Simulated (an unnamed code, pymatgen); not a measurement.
# What does Na6GeSb look like in a diffractometer?

Space group P-6m2 (no. 187), a = 5.2880 Å, c = 9.5846 Å.

```csv
site,atom,x,y,z
1b,Sb,0,0,1/2
1e,Ge,2/3,1/3,0
2i,Na,2/3,1/3,0.3289
2g,Na,0,0,0.1704
1d,Na,1/3,2/3,1/2
1c,Na,1/3,2/3,0
```

A made-up structure: cell and coordinates come from a PBE relaxation of a made-up starting structure.

Predict the lines for Cu Kα1 X-rays, λ = 1.54056 Å, 5° to 50° (lines of intensity 0.5 or more), with isotropic B of 0.52 Å² (Sb), 0.71 Å² (Ge) and 0.91 Å² (Na).

```tsv
2θ (°)	d (Å)	I	hkl
9.219	9.5847	11.7	001
18.499	4.7923	45.5	002
19.366	4.5795	37.2	100
21.487	4.1321	88.8	101
26.906	3.3109	6.1	102
27.903	3.1949	0.9	003
33.875	2.6440	92.5	110
34.192	2.6202	100.0	103
35.181	2.5488	3.0	111
37.503	2.3962	8.3	004
38.869	2.3150	39.3	112
39.316	2.2898	5.8	200
40.470	2.2271	16.6	201
42.546	2.1231	2.1	104
43.780	2.0660	1.7	202
44.439	2.0369	1.5	113
48.897	1.8611	33.5	203
```

The strongest lines are 103 at 34.19°, 110 at 33.88° and 101 at 21.49°. Calculated with pymatgen: kinematic powder X-ray diffraction, neutral independent atoms without anomalous dispersion, Lorentz-polarisation factor of an unpolarised beam without monochromator.

Intensity goes as |F|² × multiplicity × Lorentz-polarisation factor, with F = Σ f exp(−B s²) × Σ exp 2πi(hx + ky + lz) over the elements, s = sin θ/λ (f in electrons):

| hkl | s (Å⁻¹) | Sb: f·T × phase sum | Ge: f·T × phase sum | Na: f·T × phase sum | abs F | m | LP | I |
| --- | --- | --- | --- | --- | --- | --- | --- | --- |
| 103 | 0.191 | 40.75 × (-1.00) | 25.27 × (-0.50-0.87i) | 8.18 × (-2.99-1.73i) | 85.8 | 12 | 20.4 | 100.0 |
| 102 | 0.151 | 43.48 × (1.00) | 27.03 × (-0.50-0.87i) | 8.84 × (-1.53+2.68i) | 16.4 | 12 | 34.1 | 6.1 |
| 201 | 0.225 | 38.52 × (-1.00) | 23.82 × (-0.50+0.87i) | 7.61 × (1.43-0.82i) | 42.0 | 12 | 14.1 | 16.6 |

For 103, |F| is 75 % of what all atoms in phase would give; for 102 it is 13 %.

Run times and hardware (Na6GeSb), all on 4 threads of Arm Neoverse V1, shared host:

| program | run | level | atoms | k-mesh | cutoff | wall time |
| --- | --- | --- | --- | --- | --- | --- |
| pymatgen | X-ray powder pattern | – | – | – | – | 1.6 s |
| unnamed code | cell relaxation | PBE | 8 | 6×6×3 | 420 eV | 24 s |

[Logs are printed without paths, hosts, clocks, repeated set-up lines and the standing remarks that a program may print on its own settings, such as how far it seeks lower states.]

[A formula made up here can match a known compound.]
